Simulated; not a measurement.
## In2O (model cell, started as cuprite), mode at q = (0, -0.5, -0.5) of 152.4i cm⁻¹, pattern of space group no. 93: energy from the parent against largest atomic shift, fitted and tested on a withheld row

System: In2O (model cell, started as cuprite), mode at q = (0, -0.5, -0.5) of 152.4i cm⁻¹, pattern of space group no. 93, 4 O and 8 In in the cell. Cell as run: a = 5.024, b = 7.105, c = 7.105 Å, angles 90.0, 90.0, 90.0°, 12 atoms. From the study “In2O (model cell, started as cuprite): following an unstable mode”.

Method: DFT PBEsol, scalar-relativistic, plane waves, PAW. Settings shared by all rows: cutoff 420 eV, Methfessel-Paxton occupations, smearing width 0.2 eV. Of the 6 patterns followed to their end from this parent, this one ends 206 meV/atom above the lowest, Pmma. Another end point lies within 1 meV/atom; how such a difference moves with mesh and cutoff was not tested. Each path keeps the symmetry of its pattern, so a lower phase may lie along a pattern not tried. A phonon run warned that its eigensolver left some bands unconverged in a pass. The starting cell was built on a prototype and not taken from a measurement, so the phase need not exist.

Results; the value marked ? is withheld:

```csv
largest atomic shift (Å),energy from the parent (meV/atom)
0,0.00
0.04,-0.47
0.08,-1.62
0.14,-4.01
0.22,-6.07
0.32,?
0.45,7.27
```

**Question.** Choose a law, fit it, and give the withheld energy from the parent (largest atomic shift = 0.32 Å).

**Law.** Measured from the parent, where it is zero, the energy is expanded in even powers of the amplitude, as for a mode whose two signs are alike. In symbols, E = c2 u² + c4 u⁴ + c6 u⁶, with energy from the parent in meV/atom.

**Fit.** Least squares on 5 rows gives c2 = -269.629, c4 = 3443.78 and c6 = -9555.49.

```csv
largest atomic shift (Å),computed,fit,computed − fit
0.04,-0.47,-0.423,-0.047
0.08,-1.62,-1.587,-0.033
0.14,-4.01,-4.034,0.024
0.22,-6.07,-6.066,-0.004
0.45,7.27,7.270,0.000
```

The quadratic term is negative, so the parent is unstable along this mode; the fit's minimum lies at u = 0.222 Å, 6.07 meV/atom down.

**Prediction.** At largest atomic shift = 0.32 Å the law predicts -1.759 meV/atom. The computed value is -3.14 meV/atom, 1.381 below the prediction (78.5 % of it). The row lies between fitted rows, so this is an interpolation. The miss is 49 times the rms residual of the fit, 0.028.

So the prediction fails: the law follows the fitted rows but not this one.

Wall times in the study that this comes from, which may hold more runs than are used here (PBEsol, In2O, cutoff 420 eV), all on 8 threads of Intel Xeon Platinum 8488C (Sapphire Rapids), shared host:

| run | atoms | k-mesh | q-mesh | runs | wall time |
| --- | --- | --- | --- | --- | --- |
| SCF | 6 | 4×4×4 | – | 1 | 1.6 s |
| cell relaxation | 6 | 8×8×8 | – | 3 | 2.5 to 11 s each |
| DFPT phonons | 6 | 8×8×8 | – | 1 | 28 s |
| DFPT phonons | 6 | 8×8×8 | 2×2×2 | 1 | 2.2 min |
| SCF | 12 | 8×8×4 | – | 24 | 4.1 to 40 s each |
| cell relaxation | 12 | 8×8×4 | – | 3 | 2.1 to 2.6 min each |
| cell relaxation | 6 | 6×12×8 | – | 1 | 16 s |
| DFPT phonons | 6 | 6×12×8 | – | 1 | 79 s |
| SCF | 12 | 8×6×6 | – | 7 | 4.5 to 6.8 s each |

[Logs are printed without paths, hosts, clocks, repeated set-up lines and the standing remarks that a program may print on its own settings, such as how far it seeks lower states.]

[Hosts, paths, dates, database ids (printed as entryN), source tags and the programs' standing remarks are cut or masked in the printed files.]
